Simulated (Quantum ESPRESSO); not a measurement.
# GaN: band edges, effective masses and transport, part 4 of 5

How do electrons and holes move in GaN? Find the band edges, their curvature and the transport coefficients against doping.

Quantum ESPRESSO 7.5; DFT PBEsol, scalar-relativistic, plane waves, GBRV ultrasoft pseudopotentials.

So far, gap on the ground-state mesh (eV): step 2 (a first look on a coarse mesh) 1.71; step 3 (relaxing the structure) 1.73. The relaxed cell has a = 4.496 Å (conventional setting).

**5. Band mesh and path**

A mesh of 18×18×18 points at fixed density shows where the extrema lie and feeds the interpolation.

File nscf.in:

```
&CONTROL
  verbosity = 'high'
  calculation = 'nscf'
  prefix      = 'x'
  outdir      = './tmp'
  pseudo_dir  = './pseudo'
/
&SYSTEM
  nbnd = 20
  ibrav       = 0
  nat         = 2
  ntyp        = 2
  ecutwfc     = 45.0
  ecutrho     = 270.0
  occupations = 'fixed'
/
&ELECTRONS
  diago_full_acc = .true.
  diago_thr_init = 1.0d-9
  conv_thr         = 1.0d-12
  mixing_beta      = 0.7
  electron_maxstep = 100
/
ATOMIC_SPECIES
 Ga     69.7230  Ga.upf
 N      14.0070  N.upf
CELL_PARAMETERS angstrom
     0.000000000    2.247900438    2.247900438
     2.247900438    0.000000000    2.247900438
     2.247900438    2.247900438    0.000000000
ATOMIC_POSITIONS crystal
 Ga     0.000000000   0.000000000   0.000000000
 N      0.250000000   0.250000000   0.250000000
K_POINTS automatic
 18 18 18 0 0 0
```

Command:

```console
> OMP_NUM_THREADS=1 mpirun -n 8 pw.x -nk 8 -in nscf.in > nscf.out
```

Output:

```text
[banner, memory and clock lines left out]
Program PWSCF v.7.5

     Atomic positions and unit cell read from directory:
     ./tmp/x.save/

     Message from routine setup:
     using ibrav=0 with symmetry is DISCOURAGED, use correct ibrav instead

     G-vector sticks info

     bravais-lattice index     =            0
     lattice parameter (alat)  =       6.0075  a.u.
     unit-cell volume          =     153.3055 (a.u.)^3
     number of atoms/cell      =            2
     number of atomic types    =            2
     number of electrons       =        24.00
     number of Kohn-Sham states=           20
     kinetic-energy cutoff     =      45.0000  Ry
     charge density cutoff     =     270.0000  Ry
     Exchange-correlation= SLA  PW   PSX  PSC
                           (   1   4  10   8   0   0   0)

     celldm(1)=   6.007461  celldm(2)=   0.000000  celldm(3)=   0.000000
     celldm(4)=   0.000000  celldm(5)=   0.000000  celldm(6)=   0.000000

     crystal axes: (cart. coord. in units of alat)
               a(1) = (   0.000000   0.707107   0.707107 )
               a(2) = (   0.707107   0.000000   0.707107 )
               a(3) = (   0.707107   0.707107   0.000000 )

     reciprocal axes: (cart. coord. in units 2 pi/alat)
               b(1) = ( -0.707107  0.707107  0.707107 )
               b(2) = (  0.707107 -0.707107  0.707107 )
               b(3) = (  0.707107  0.707107 -0.707107 )

     PseudoPot. # 1 for Ga read from file:
     ./pseudo/Ga.upf
     Pseudo is Ultrasoft + core correction, Zval = 19.0
     Using radial grid of  871 points,  6 beta functions with:
                l(1) =   0
                l(2) =   0
                l(3) =   1
                l(4) =   1
                l(5) =   2
                l(6) =   2
     Q(r) pseudized with  8 coefficients,  rinner =    1.250   1.250   1.250
                                                       1.250   1.250

     PseudoPot. # 2 for N  read from file:
     ./pseudo/N.upf
     Pseudo is Ultrasoft + core correction, Zval =  5.0
     Using radial grid of  729 points,  4 beta functions with:
                l(1) =   0
                l(2) =   0
                l(3) =   1
                l(4) =   1
     Q(r) pseudized with  8 coefficients,  rinner =    0.900   0.900   0.900

     atomic species   valence    mass     pseudopotential
     Ga               19.00    69.72300     Ga( 1.00)
     N                 5.00    14.00700     N ( 1.00)

     24 Sym. Ops. (no inversion) found

   Cartesian axes

     site n.     atom                  positions (alat units)
         1        Ga     tau(   1) = (   0.0000000   0.0000000   0.0000000  )
         2        N      tau(   2) = (   0.3535534   0.3535534   0.3535534  )

   Crystallographic axes

     site n.     atom                  positions (cryst. coord.)
         1        Ga     tau(   1) = (  0.0000000  0.0000000  0.0000000  )
         2        N      tau(   2) = (  0.2500000  0.2500000  0.2500000  )

     number of k points=   195
                       cart. coord. in units 2pi/alat
        k(    1) = (   0.0000000   0.0000000   0.0000000), wk =   0.0003429
        k(    2) = (   0.0392837   0.0392837  -0.0392837), wk =   0.0027435
        k(    3) = (   0.0785674   0.0785674  -0.0785674), wk =   0.0027435
        k(    4) = (   0.1178511   0.1178511  -0.1178511), wk =   0.0027435
        k(    5) = (   0.1571348   0.1571348  -0.1571348), wk =   0.0027435
        k(    6) = (   0.1964186   0.1964186  -0.1964186), wk =   0.0027435
        [...]

                       cryst. coord.
        k(    1) = (   0.0000000   0.0000000   0.0000000), wk =   0.0003429
        k(    2) = (  -0.0000000  -0.0000000   0.0555556), wk =   0.0027435
        k(    3) = (  -0.0000000  -0.0000000   0.1111111), wk =   0.0027435
        k(    4) = (   0.0000000   0.0000000   0.1666667), wk =   0.0027435
        k(    5) = (  -0.0000000  -0.0000000   0.2222222), wk =   0.0027435
        k(    6) = (  -0.0000000  -0.0000000   0.2777778), wk =   0.0027435
        [...]

     Dense  grid:    11575 G-vectors     FFT dimensions: (  32,  32,  32)

     Smooth grid:     6231 G-vectors     FFT dimensions: (  25,  25,  25)

     Dynamical RAM for                 wfc:       0.24 MB

     Dynamical RAM for     wfc (w. buffer):       0.24 MB

     Dynamical RAM for           str. fact:       0.35 MB

     Dynamical RAM for           local pot:       0.00 MB

     Dynamical RAM for          nlocal pot:       0.31 MB

     Dynamical RAM for                qrad:       2.64 MB

     Dynamical RAM for          rho,v,vnew:       1.28 MB

     Dynamical RAM for           G-vectors:       0.71 MB

     Dynamical RAM for          h,s,v(r/c):       0.07 MB

     Dynamical RAM for          <psi|beta>:       0.01 MB

     Dynamical RAM for                 psi:       0.48 MB

     Dynamical RAM for                hpsi:       0.48 MB

     Dynamical RAM for                spsi:       0.48 MB

     Dynamical RAM for      wfcinit/wfcrot:       0.49 MB

     Dynamical RAM for           addusdens:       4.28 MB

     Check: negative core charge=   -0.000001

     The potential is recalculated from file :
     ./tmp/x.save/charge-density

     Starting wfcs are   16 randomized atomic wfcs +    4 random wfcs

     Band Structure Calculation
     Davidson diagonalization with overlap

     Computing kpt #:     1  of    25 on this pool

     Computing kpt #:     2  of    25 on this pool

     Computing kpt #:     3  of    25 on this pool

     Computing kpt #:     4  of    25 on this pool

     Computing kpt #:     5  of    25 on this pool

     Computing kpt #:     6  of    25 on this pool

     Computing kpt #:     7  of    25 on this pool

     Computing kpt #:     8  of    25 on this pool

     Computing kpt #:     9  of    25 on this pool

     Computing kpt #:    10  of    25 on this pool

     Computing kpt #:    11  of    25 on this pool

     Computing kpt #:    12  of    25 on this pool

     Computing kpt #:    13  of    25 on this pool

     Computing kpt #:    14  of    25 on this pool

     Computing kpt #:    15  of    25 on this pool

     Computing kpt #:    16  of    25 on this pool

     Computing kpt #:    17  of    25 on this pool

     Computing kpt #:    18  of    25 on this pool

     Computing kpt #:    19  of    25 on this pool

     Computing kpt #:    20  of    25 on this pool

     Computing kpt #:    21  of    25 on this pool

     Computing kpt #:    22  of    25 on this pool

     Computing kpt #:    23  of    25 on this pool

     Computing kpt #:    24  of    25 on this pool

     Computing kpt #:    25  of    25 on this pool

     ethr =  1.00E-09,  avg # of iterations = 26.5

     End of band structure calculation

          k = 0.0000 0.0000 0.0000 (   749 PWs)   bands (ev):

   -81.6765 -81.6765 -81.6765  -5.1748  -2.6008  -2.6008  -2.6008  -2.2661
    -2.2661  10.8184  10.8184  10.8184  12.5506  21.0766  21.0766  21.0766
    28.2956  29.5047  29.5047  29.5047

          k = 0.0393 0.0393-0.0393 (   773 PWs)   bands (ev):

   -81.6773 -81.6769 -81.6769  -5.1384  -2.5962  -2.5962  -2.5902  -2.2667
    -2.2667  10.3899  10.7834  10.7834  12.9016  20.8971  21.1327  21.1327
    28.4406  28.8357  28.8357  29.3863

          k = 0.0786 0.0786-0.0786 (   785 PWs)   bands (ev):

   -81.6778 -81.6773 -81.6773  -5.0340  -2.5836  -2.5836  -2.5539  -2.2678
    -2.2678   9.5240  10.6852  10.6852  13.5350  20.4753  21.2766  21.2766
    28.0554  28.0554  28.0915  30.0179

          k = 0.1179 0.1179-0.1179 (   791 PWs)   bands (ev):

   -81.6781 -81.6776 -81.6776  -4.8770  -2.5656  -2.5656  -2.4783  -2.2678
    -2.2678   8.5171  10.5407  10.5407  14.1526  20.0156  21.4394  21.4394
    27.4428  27.5556  27.5556  31.3093

     [... levels at further points cut ...]
          k =-0.7071 0.3143-0.0000 (   772 PWs)   bands (ev):

   -81.6782 -81.6781 -81.6780  -4.0229  -2.4509  -2.4164  -2.2660  -2.2478
    -0.2817   5.0176   7.0762   7.1103  16.8149  19.1748  21.2156  21.8086
    26.0225  30.1656  34.3815  34.9940

     highest occupied, lowest unoccupied level (ev):    10.8184   12.5506

     XML data file, pseudopotentials, collected wavefunctions
```

Run time: 7.2 s. Hardware: 8 MPI ranks of Arm Neoverse N1, shared host; peak memory 0.08 GiB; 56 s of CPU time.

This step gave:

```
gap on the band mesh : 1.732 eV
```

**6. Bands along a path**

The levels are followed along a path through the zone.

A path through the symmetry points, for the eye.

bands.in, as its differences from nscf.in of step 5:

```diff
@@ -2,3 +2,3 @@
   verbosity = 'high'
-  calculation = 'nscf'
+  calculation = 'bands'
   prefix      = 'x'
@@ -33,3 +33,12 @@
  N      0.250000000   0.250000000   0.250000000
-K_POINTS automatic
- 18 18 18 0 0 0
+K_POINTS crystal
+ 50
+   0.000000000  0.000000000  0.000000000 1
+  -0.062500000 -0.062500000  0.000000000 1
+  -0.125000000 -0.125000000  0.000000000 1
+  -0.187500000 -0.187500000  0.000000000 1
+  -0.250000000 -0.250000000  0.000000000 1
+  -0.312500000 -0.312500000  0.000000000 1
+  -0.375000000 -0.375000000  0.000000000 1
+  -0.437500000 -0.437500000  0.000000000 1
+      [... 42 more points cut here ...]
```

Command:

```console
> OMP_NUM_THREADS=1 mpirun -n 8 pw.x -nk 8 -in bands.in > bands.out
```

Output:

```text
[banner, memory and clock lines left out]
Program PWSCF v.7.5

     Atomic positions and unit cell read from directory:
     ./tmp/x.save/

     Message from routine setup:
     using ibrav=0 with symmetry is DISCOURAGED, use correct ibrav instead

     G-vector sticks info

     bravais-lattice index     =            0
     lattice parameter (alat)  =       6.0075  a.u.
     unit-cell volume          =     153.3055 (a.u.)^3
     number of atoms/cell      =            2
     number of atomic types    =            2
     number of electrons       =        24.00
     number of Kohn-Sham states=           20
     kinetic-energy cutoff     =      45.0000  Ry
     charge density cutoff     =     270.0000  Ry
     Exchange-correlation= SLA  PW   PSX  PSC
                           (   1   4  10   8   0   0   0)

     celldm(1)=   6.007461  celldm(2)=   0.000000  celldm(3)=   0.000000
     celldm(4)=   0.000000  celldm(5)=   0.000000  celldm(6)=   0.000000

     crystal axes: (cart. coord. in units of alat)
               a(1) = (   0.000000   0.707107   0.707107 )
               a(2) = (   0.707107   0.000000   0.707107 )
               a(3) = (   0.707107   0.707107   0.000000 )

     reciprocal axes: (cart. coord. in units 2 pi/alat)
               b(1) = ( -0.707107  0.707107  0.707107 )
               b(2) = (  0.707107 -0.707107  0.707107 )
               b(3) = (  0.707107  0.707107 -0.707107 )

     PseudoPot. # 1 for Ga read from file:
     ./pseudo/Ga.upf
     Pseudo is Ultrasoft + core correction, Zval = 19.0
     Using radial grid of  871 points,  6 beta functions with:
                l(1) =   0
                l(2) =   0
                l(3) =   1
                l(4) =   1
                l(5) =   2
                l(6) =   2
     Q(r) pseudized with  8 coefficients,  rinner =    1.250   1.250   1.250
                                                       1.250   1.250

     PseudoPot. # 2 for N  read from file:
     ./pseudo/N.upf
     Pseudo is Ultrasoft + core correction, Zval =  5.0
     Using radial grid of  729 points,  4 beta functions with:
                l(1) =   0
                l(2) =   0
                l(3) =   1
                l(4) =   1
     Q(r) pseudized with  8 coefficients,  rinner =    0.900   0.900   0.900

     atomic species   valence    mass     pseudopotential
     Ga               19.00    69.72300     Ga( 1.00)
     N                 5.00    14.00700     N ( 1.00)

     24 Sym. Ops. (no inversion) found

   Cartesian axes

     site n.     atom                  positions (alat units)
         1        Ga     tau(   1) = (   0.0000000   0.0000000   0.0000000  )
         2        N      tau(   2) = (   0.3535534   0.3535534   0.3535534  )

   Crystallographic axes

     site n.     atom                  positions (cryst. coord.)
         1        Ga     tau(   1) = (  0.0000000  0.0000000  0.0000000  )
         2        N      tau(   2) = (  0.2500000  0.2500000  0.2500000  )

     number of k points=    50
                       cart. coord. in units 2pi/alat
        k(    1) = (   0.0000000   0.0000000   0.0000000), wk =   0.0400000
        k(    2) = (   0.0000000   0.0000000  -0.0883883), wk =   0.0400000
        k(    3) = (   0.0000000   0.0000000  -0.1767767), wk =   0.0400000
        k(    4) = (  -0.0000000   0.0000000  -0.2651650), wk =   0.0400000
        k(    5) = (   0.0000000   0.0000000  -0.3535534), wk =   0.0400000
        k(    6) = (   0.0000000  -0.0000000  -0.4419417), wk =   0.0400000
        [...]

                       cryst. coord.
        k(    1) = (   0.0000000   0.0000000   0.0000000), wk =   0.0400000
        k(    2) = (  -0.0625000  -0.0625000   0.0000000), wk =   0.0400000
        k(    3) = (  -0.1250000  -0.1250000   0.0000000), wk =   0.0400000
        k(    4) = (  -0.1875000  -0.1875000   0.0000000), wk =   0.0400000
        k(    5) = (  -0.2500000  -0.2500000   0.0000000), wk =   0.0400000
        k(    6) = (  -0.3125000  -0.3125000   0.0000000), wk =   0.0400000
        [...]

     Dense  grid:    11575 G-vectors     FFT dimensions: (  32,  32,  32)

     Smooth grid:     6231 G-vectors     FFT dimensions: (  25,  25,  25)

     Dynamical RAM for                 wfc:       0.24 MB

     Dynamical RAM for     wfc (w. buffer):       0.24 MB

     Dynamical RAM for           str. fact:       0.35 MB

     Dynamical RAM for           local pot:       0.00 MB

     Dynamical RAM for          nlocal pot:       0.31 MB

     Dynamical RAM for                qrad:       2.64 MB

     Dynamical RAM for          rho,v,vnew:       1.28 MB

     Dynamical RAM for           G-vectors:       0.71 MB

     Dynamical RAM for          h,s,v(r/c):       0.07 MB

     Dynamical RAM for          <psi|beta>:       0.01 MB

     Dynamical RAM for                 psi:       0.48 MB

     Dynamical RAM for                hpsi:       0.48 MB

     Dynamical RAM for                spsi:       0.48 MB

     Dynamical RAM for      wfcinit/wfcrot:       0.49 MB

     Dynamical RAM for           addusdens:       4.28 MB

     Check: negative core charge=   -0.000001

     The potential is recalculated from file :
     ./tmp/x.save/charge-density

     Starting wfcs are   16 randomized atomic wfcs +    4 random wfcs

     Band Structure Calculation
     Davidson diagonalization with overlap

     Computing kpt #:     1  of     7 on this pool

     Computing kpt #:     2  of     7 on this pool

     Computing kpt #:     3  of     7 on this pool

     Computing kpt #:     4  of     7 on this pool

     Computing kpt #:     5  of     7 on this pool

     Computing kpt #:     6  of     7 on this pool

     Computing kpt #:     7  of     7 on this pool

     ethr =  1.00E-09,  avg # of iterations = 25.1

     End of band structure calculation

          k = 0.0000 0.0000 0.0000 (   749 PWs)   bands (ev):

   -81.6765 -81.6765 -81.6765  -5.1748  -2.6008  -2.6008  -2.6008  -2.2661
    -2.2661  10.8184  10.8184  10.8184  12.5506  21.0766  21.0766  21.0766
    28.2956  29.5047  29.5047  29.5047

          k = 0.0000 0.0000-0.0884 (   785 PWs)   bands (ev):

   -81.6778 -81.6772 -81.6772  -5.1136  -2.5902  -2.5902  -2.5887  -2.2709
    -2.2631  10.2762  10.6870  10.6870  13.1091  20.7090  21.2092  21.2092
    27.4355  28.9701  29.7803  29.7803

          k = 0.0000 0.0000-0.1768 (   789 PWs)   bands (ev):

   -81.6780 -81.6775 -81.6775  -4.9414  -2.5595  -2.5595  -2.5464  -2.2807
    -2.2545   9.3344  10.3300  10.3300  14.0629  19.8580  21.5805  21.5805
    25.2241  30.4073  30.5926  30.5926

          k =-0.0000 0.0000-0.2652 (   785 PWs)   bands (ev):

   -81.6782 -81.6775 -81.6775  -4.6949  -2.5120  -2.5120  -2.4714  -2.2650
    -2.2416   8.3508   9.8349   9.8349  14.9193  18.9073  22.1287  22.1287
    23.4314  31.3636  31.8992  31.8992

     [... levels at further points cut ...]
          k = 0.0000 0.0000-0.7071 (   790 PWs)   bands (ev):

   -81.6787 -81.6785 -81.6785  -4.0251  -2.5163  -2.2851  -2.2851  -2.1865
    -0.5755   4.6019   8.0575   8.0575  14.0481  17.4117  22.4376  24.7792
    24.7792  32.6172  35.4530  36.3902

     XML data file, pseudopotentials, collected wavefunctions
```

Wall time 2.9 s (8 MPI ranks); peak memory 0.08 GiB.

The electronic bands at the labelled points (eV, zero at the Fermi or highest occupied level of the dense run; v1 is the highest filled band, c1 the lowest empty one):

```csv
point,v3,v2,v1,c1,c2
Γ,0.00,0.00,0.00,1.73,10.26
halfway,-3.44,-1.52,-1.52,4.53,7.36
X,-6.22,-2.76,-2.76,3.23,6.59
halfway,-6.12,-3.42,-2.62,3.83,7.06
U,-5.96,-4.35,-2.22,4.89,7.86
jump to K,-5.96,-4.35,-2.22,4.89,7.86
halfway,-4.23,-2.17,-0.55,5.22,8.45
Γ,0.00,0.00,0.00,1.73,10.26
halfway,-3.90,-0.53,-0.53,4.05,8.72
L,-7.16,-0.99,-0.99,4.61,8.66
halfway,-6.53,-3.06,-1.81,6.62,6.92
W,-5.78,-3.78,-3.73,6.13,8.42
halfway,-6.03,-3.29,-3.25,4.47,7.44
X,-6.22,-2.76,-2.76,3.23,6.59
```

The electronic bands as a text plot (rows in eV, shown from -7.2 to 6.6 only):

```
    6.3 |            +        ++                       ++++
    5.7 |                  +                         +     ++
    5.2 |                 +     +                   +
    4.6 |     ++++       +                   +++++++         +
    4.0 |    +    +    ++        ++         +                 +
    3.4 |  ++      ++++            ++      +                   ++
    2.9 |                                ++
    2.3 | +                          +  +
    1.7 |+                            ++
    1.1 |
    0.6 |
    0.0 |**                      **********
   -0.6 | ***                   *  ***  *  ****
   -1.1 |    *              **** **            ******
   -1.7 |  ** **           *       **    **         ***
   -2.3 |    *  ***     ***     *                    * *
   -2.9 |          *****      ** **        *          * *     ***
   -3.4 |     **       **                              * * ***
   -4.0 |                *  **  *           *           ****
   -4.6 |       **        **
   -5.2 |         *           **             **
   -5.7 |          **    *****                          *****
   -6.3 |            ****                      *      **     ****
   -6.9 |                                       ******
         Γ           X  U|K            Γ         L        W     X
```

On this path the gap is direct, 1.73 eV, with the valence top at Γ and the conduction bottom at Γ.

[end of part 4 of 5]

[Launcher and loader lines and one remark on files are left out of these logs.]

[Logs are printed without paths, hosts, clocks, repeated set-up lines and the standing remarks that a program may print on its own settings, such as how far it seeks lower states.]

[Hosts, paths, dates, database ids (printed as entryN), source tags and the programs' standing remarks are cut or masked in the printed files.]
